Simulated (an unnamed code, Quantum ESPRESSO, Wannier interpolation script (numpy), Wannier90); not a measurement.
# free-standing square Os monolayer, spacing 3.069 A: anomalous Hall and Nernst conductivities from Wannier functions, part 3 of 3

How large a transverse current does the Berry curvature of free-standing square Os monolayer, spacing 3.069 A drive, and how does it follow the filling?

Quantum ESPRESSO and Wannier90; PBE, plane waves, spinors with spin–orbit coupling; Wannier interpolation.

So far. Step 2 (SCF on spinors): The run ends ferromagnetic, in the typed pattern.

### Step 9. Sums over the zone

Level of this step: Wannier interpolation of PBE plane-wave DFT on spinors with spin-orbit coupling, PseudoDojo norm-conserving fully relativistic potentials; rigid bands, intrinsic parts; majority spin along the axis (Wannier interpolation script (numpy)).

Now the model is summed over the zone. Several meshes show the convergence; the finer ones use the symmetry of the state to skip equivalent points.

A script takes Wannier90's subspace and gauge as they are, with no iterations of its own, and reads the exact spin matrices. Pairs of states closer than 0.02 eV are damped in the spin and orbital sums (the key broadening serves the optics alone). Meshes are rounded to multiples of the Wannier mesh, and the results are averaged over the point group, which imposes its zeros and equalities. The cell holds 14.0 Å along the normal, vacuum included. Logs give S/cm of that cell; tables and results give the sheet's conductance, and components with a current or field along the normal have no meaning. The axis is that of the majority spin, which the programs print as a positive magnetization.

Contents of berry.in:

```
seed = w
model = wannier90
reduce_mesh = true
fermi_energy = -1.58311
temperature = 300
threads = 2
electrons = 8
moments = -0.000 -0.000 2.139
meshes = 55 55 1  115 115 1  170 170 1
outer_window = -6.62 24.02
frozen_window = -6.62 1.42
broadening = 0.1
plane = -0.5 -0.5 -0.0  1 0 0  0 1 0
plane_points = 61
node_window = 0.2
node_mesh = 14
```

Started as:

```
$ python berry.py berry.in
```

The program printed:

```text
Wannier interpolation of Berry-phase quantities

 bands 81, functions 18, k-points 25 (5 5 1), neighbours 6
 states in the outer window: 76 to 80; frozen: 12 to 14
 subspace: Omega_I = 19.6760 A^2 [...]; least singular value of the projections 1.75e-01; [...]; share on the trial orbitals 0.9861
 total spread 32.0557 A^2
   n      centre (A)                     spread (A^2)
   1    0.0000    0.0000    7.0000     2.1721
   2    0.0000    0.0000    7.0000     2.2419
   3    0.0000    0.0000    7.0000     3.1802
   4    0.0000    0.0000    7.0000     2.8313
   5    0.0000    0.0000    7.0000     2.6923
   6    0.0000    0.0000    7.0000     2.7746
[...]
sums are averaged over 16 operations of the point group (8 with time reversal)
 Fermi level of the model for 8 electrons at 300 K: -1.5395 eV (+44 meV from the typed one)
 model ready after 1 s

 anomalous Hall conductivity at the Fermi level (S/cm)
   mesh            T = 0: yz          zx          xy    |  T: yz          zx          xy       seconds   points summed
   55   55    1          0.0         0.0      -403.8  |         0.0         0.0      -417.7       0.8      3025
  115  115    1          0.0         0.0      -393.2  |         0.0         0.0      -418.5       0.5      1950
  170  170    1          0.0         0.0      -396.1  |         0.0         0.0      -419.1       1.1      4275
 mesh 55 55 1: spin Hall z:xy x:yz y:zx      90.6      16.7      56.3; orbital     383.8    -138.5     -20.4; Nernst   0.000   0.000   0.523
 mesh 115 115 1: spin Hall z:xy x:yz y:zx      90.8      16.7      56.3; orbital     383.5    -138.6     -20.3; Nernst   0.000   0.000   0.571
 mesh 170 170 1: spin Hall z:xy x:yz y:zx      91.2      16.8      56.2; orbital     383.5    -138.6     -20.3; Nernst   0.000   0.000   0.576
 largest part removed by the averaging on the shifted mesh 55 55 1 (noise of model and mesh): ahc 0, shc 0, ohc 1

 at the Fermi level, T = 300 K: states below 8.000, density of states 1.237 /eV a cell
 anomalous Nernst conductivity yz zx xy (A/(m K)):     0.000     0.000     0.576
 plasma energies xx yy zz (eV):    3.469    3.469    0.000
 spin moment of the model (muB):    0.000    0.000    2.405
 orbital moment about the atoms (muB):   0.0000   0.0000   0.6209
 spin Hall conductivity ((hbar/e) S/cm); rows current, columns field
   x         0.0        0.0        0.0
             0.0        0.0       16.8
             0.0      -56.2        0.0
   y         0.0        0.0      -16.8
             0.0        0.0        0.0
            56.2        0.0        0.0
   z         0.0       91.2        0.0
           -91.2        0.0        0.0
             0.0        0.0        0.0
 orbital (atom-centred) Hall conductivity ((hbar/e) S/cm); rows current, columns field
   x         0.0        0.0        0.0
             0.0        0.0     -138.6
             0.0       20.3        0.0
   y         0.0        0.0      138.6
             0.0        0.0        0.0
           -20.3        0.0        0.0
   z         0.0      383.5        0.0
          -383.5        0.0        0.0
             0.0        0.0        0.0
[...]
curvature map on 61 x 61 points: largest |Omega| x y z (A^2)        0.0        0.0       29.7

 touching points of neighbouring bands within 0.2 eV: 8 found (0 s; the search isn't exhaustive)
    k (fractional)              lower band  E-EF (eV)  Chern number
   0.3618   0.0870   0.0000        8      -0.162 line or unresolved
   0.0870   0.3618   0.0000        8      -0.162 line or unresolved
   0.2972   0.4408   0.0000        8       0.143 line or unresolved
   0.4408   0.2972   0.0000        8       0.143 line or unresolved
   0.2973  -0.4190   0.0000        8       0.136 line or unresolved
  -0.4190   0.2973   0.0000        8       0.136 line or unresolved
  -0.0703   0.3874   0.0000        8       0.068 line or unresolved
   0.3874  -0.0703   0.0000        8       0.068 line or unresolved

 done after 4 s
```

Wall time 4.3 s (2 threads of Arm Neoverse V2, shared host); peak memory 0.13 GiB.

Counting electrons on the dense mesh moves the Fermi energy by +44 meV from the typed one; the mesh and smearing of the self-consistent run and the miss of the model all enter. All sums of the script use the moved value.

The model follows the run's bands within 1.5 eV of the Fermi energy to 11 meV r.m.s. and 48 meV at worst, inside the 50 and 400 meV that were set as limits.

On the meshes from coarse to fine the Hall conductance at 300 K reads -1.509, -1.513 and -1.515 e²/h. The last step changes it by under 1 %, so at the Fermi energy the sum has settled for this model.

On the meshes from coarse to fine the spin Hall component z:xy at 300 K reads 0.327, 0.328 and 0.330 (hbar/e) e²/h. The last step changes it by under 1 %, so at the Fermi energy the sum has settled for this model.

T = 300 K, mesh [170, 170, 1]. The anomalous Hall conductivity, xy by shift of the Fermi energy, zero at the neutral filling:

| shift of the Fermi energy (eV) | anomalous Hall conductivity, xy (e²/h) |
| --- | --- |
| -1.50 | -0.724 |
| -1.40 | -1.81 |
| -1.30 | -2.24 |
| -1.20 | -2.63 |
| -1.10 | -2.90 |
| -1.00 | -3.04 |
| -0.90 | -3.62 |
| -0.80 | -3.83 |
| -0.65 | -3.74 |
| -0.55 | -4.72 |
| -0.45 | -4.31 |
| -0.35 | -2.90 |
| -0.25 | -1.79 |
| -0.15 | -1.51 |
| -0.05 | -1.45 |
| 0.00 | -1.51 |
| 0.05 | -1.75 |
| 0.15 | -1.95 |
| 0.25 | -1.24 |
| 0.35 | -0.632 |
| 0.45 | -0.04 |
| 0.55 | 0.411 |
| 0.65 | 0.305 |
| 0.80 | 1.55 |
| 0.90 | 1.59 |
| 1.00 | 0.667 |
| 1.10 | 0.532 |
| 1.20 | 0.527 |
| 1.30 | 0.202 |
| 1.40 | 0.215 |
| 1.50 | 0.059 |

T = 300 K, mesh [170, 170, 1]. Spin Hall conductivity, z:xy against shift of the Fermi energy, zero at the neutral filling:

```
shift of the Fermi energy (eV)  spin Hall conductivity, z:xy ((hbar/e) e²/h)
                         -1.50                                        -0.954
                         -1.35                                        -0.618
                         -1.20                                        -0.135
                         -1.05                                         0.124
                         -0.95                                         0.066
                         -0.80                                        -0.083
                         -0.65                                         0.506
                         -0.50                                         0.379
                         -0.35                                         0.095
                         -0.20                                         0.163
                         -0.05                                         0.222
                          0.00                                          0.33
                          0.05                                         0.561
                          0.20                                         0.811
                          0.35                                         0.646
                          0.50                                         0.848
                          0.65                                         0.769
                          0.80                                          1.23
                          0.95                                         0.991
                          1.05                                         0.644
                          1.20                                         0.618
                          1.35                                         0.543
                          1.50                                          0.42
```

Sign(Ω) log10(1 + |Ω|/Å²), Ω along z of the filled states over k along [1.0, 0.0, 0.0] and k along [0.0, 1.0, 0.0].

Ten even steps from '0' (-0.72) to '9' (1.38), each cell a mean:
```
333468644444455554444446864333
334478644444556655444446874433
444588655444444444444556885444
777899766542100001245667998777
667788776543322223345677887766
445567776543333333345677765544
444456655444455554444556654444
444444444444555555444444444444
444423333444432234444333324444
455502334554111111455433205554
567401335553100001355533104765
567401335553100001355533104765
455502334554111111455433205554
444423333444432234444333324444
444444444444555555444444444444
444456655444455554444556654444
445567776543333333345677765544
667788776543322223345677887766
777899766542100001245667998777
444588655444444444444556885444
334478644444556655444446874433
333468644444455554444446864333
```
Columns: k along [1.0, 0.0, 0.0] from -0.5 to 0.5; rows upwards: k along [0.0, 1.0, 0.0] from -0.5 to 0.5.

### Step 10. Spin Hall conductivity by postw90

postw90 gives one component by its own formula, as a check of size and sign.

Contents of w.win:

```
(the same file with)
berry = true
berry_task = shc
shc_method = qiao
berry_kmesh = 50 50 1
shc_alpha = 1
shc_beta = 2
shc_gamma = 3
kubo_adpt_smr = false
kubo_smr_fixed_en_width = 0.05
fermi_energy_min = -2.5831
fermi_energy_max = -0.5831
fermi_energy_step = 0.1
```

Started as:

```
$ OMP_NUM_THREADS=1 mpirun -n 2 postw90.x w > shc.out
```

The program printed:

```text
[excerpt: banners, tables of k-points and intermediate centres left out]
                                    SYSTEM
                                    ------
                              Lattice Vectors (Ang)
                    a_1     3.069000   0.000000   0.000000
                    a_2     0.000000   3.069000   0.000000
                    a_3     0.000000   0.000000  14.000000
                   Unit Cell Volume:     131.86265  (Ang^3)
                        Reciprocal-Space Vectors (Ang^-1)
                    b_1     2.047307   0.000000   0.000000
                    b_2     0.000000   2.047307   0.000000
                    b_3     0.000000   0.000000   0.448799
 *----------------------------------------------------------------------------*
 |   Site       Fractional Coordinate          Cartesian Coordinate (Ang)     |
 +----------------------------------------------------------------------------+
 | os   1   0.00000   0.00000   0.50000   |    0.00000   0.00000   7.00000    |
 *----------------------------------------------------------------------------*
 *-------------------------------- POSTW90 -----------------------------------*
 |  Number of Wannier Functions               :                18             |
 |  Number of electrons per state             :                 1             |
 |  Scissor shift applied to conduction bands :             0.000             |
 |  Number of valence bands                   :       not defined             |
 |  Fermi energy     :      21 steps from   -2.583 to   -0.583 eV             |
 |  Output verbosity (1=low, 5=high)          :                 1             |
 |  Timing Level (1=low, 5=high)              :                 1             |
 |  Optimisation (0=memory, 3=speed)          :                 3             |
[... cut ...]
 | Completeness relation is fully satisfied [Eq. (B1), PRB 56, 12847 (1997)]  |
 +----------------------------------------------------------------------------+
 |                  b_k Vectors (Ang^-1) and Weights (Ang^2)                  |
 |                  ----------------------------------------                  |
 |            No.         b_k(x)      b_k(y)      b_k(z)        w_b           |
 |            ---        --------------------------------     --------        |
 +----------------------------------------------------------------------------+
 |                           b_k Directions (Ang^-1)                          |
 |                           -----------------------                          |
 |            No.           x           y           z                         |
 |            ---        --------------------------------                     |
 +----------------------------------------------------------------------------+
 Reading restart information from file w.chk :
 written on   at 21:08:43 ... done
 Reading overlaps from w.mmn in get_AA_R
 Computed and read Wannier centres different. This can happen for guiding_centres=T
 Reading spin matrices from w.spn in get_SS_R : Created
 Reading spin matrices from w.spn in get_SHC_R : Created
 Reading overlaps from w.mmn in get_SHC_R
 Properties calculated in module  b e r r y
   * Spin Hall Conductivity
     Qiao's SHC (Phys.Rev.B 98.214402)
     Fermi energy scan
 Calculation started
 Interpolation grid: 50 50 1
 Using fixed smearing
       fixed smearing width    0.050 eV
 Output data files related to Spin Hall conductivity:
   * w-shc-fermiscan.dat
 All done: postw90 exiting
```

T = 0 K, mesh [50, 50, 1]. Table of spin Hall conductivity, z:xy by shift of the Fermi energy, zero at the Fermi energy typed for the model:

| shift of the Fermi energy (eV) | spin Hall conductivity, z:xy ((hbar/e) e²/h) |
| --- | --- |
| -1.000 | 0.183 |
| -0.900 | 0.135 |
| -0.800 | -0.151 |
| -0.700 | -0.11 |
| -0.600 | 0.714 |
| -0.500 | 0.484 |
| -0.400 | 0.324 |
| -0.300 | 0.029 |
| -0.200 | 0.184 |
| -0.100 | 0.16 |
| 0.000 | 0.241 |
| 0.100 | 0.54 |
| 0.200 | 0.982 |
| 0.300 | 0.589 |
| 0.400 | 0.604 |
| 0.500 | 0.728 |
| 0.600 | 1.07 |
| 0.700 | 0.938 |
| 0.800 | 1.12 |
| 0.900 | 1.23 |
| 1.000 | 1.01 |

The scan is centred on the Fermi energy typed for the model. At zero temperature and on this coarse mesh it is a rough check: at zero shift it gives 0.241 against 0.330 from the script's dense sum, whose Fermi energy is moved by +44 meV.

### Step 11. By hand

The log gives -419.1 S/cm for a cell 14.00 Å high. A sheet's conductance is that value times the height: -419.1 S/cm × 14.00×10⁻⁸ cm = -5.868×10⁻⁵ S. One quantum is e²/h = 3.874×10⁻⁵ S, so the sheet carries -1.515 e²/h, whatever the vacuum.

### Step 12. Results

- state: ferromagnetic
- anomalous Hall conductivity at 300 K, σ_xy: -1.515 e²/h
- anomalous Nernst conductivity at 300 K: 0.81 nA/K, in doubt
- spin Hall conductivity z:xy (spin:current,field) at 300 K: 0.33 (hbar/e) e²/h
- Wannier functions: 18, miss along the path 11 meV r.m.s. near the Fermi energy

**Reading.** At 300 K the intrinsic Hall conductivity of the sheet is -1.51 e²/h. The spin Hall conductivity z:xy is 0.33 (hbar/e) e²/h. Within ±1.0 eV this spin Hall component is largest in size, about 1.3, with the Fermi energy shifted by 0.85 eV; away from zero shift the mesh wasn't checked. In doubt: the Nernst value (not checked against a second model). A shift of the Fermi energy by ±0.1 eV moves the largest component between -2.00 and -1.45 e²/h. The curvature on the map reaches about 30 Å². In the results only the spin Hall component with the spin along the moments is given; where spin–orbit splittings are small, it also hangs on the damping of close pairs (0.02 eV here). Only the intrinsic part is computed; wherever there are carriers, scattering adds side-jump and skew parts of either sign. The typed magnetic state was kept; it was not shown to be the lowest, and a real sample may order otherwise. The atoms were not relaxed.

[Logs and program files are shortened in this print: banners, set-up blocks, solver, clock and traceback lines can be left out without a mark of their own.]

[Logs are printed without paths, hosts, clocks, repeated set-up lines and the standing remarks that a program may print on its own settings, such as how far it seeks lower states.]

[Hosts, paths, dates, database ids (printed as entryN), source tags and the programs' standing remarks are cut or masked in the printed files.]

[Where a cell is said to come from a database of computed structures, the database is the Materials Project.]

[Lattice constants of own cells that a recipe calls measured were typed without a cited source.]

[This study's Quantum ESPRESSO runs used version 7.5.]
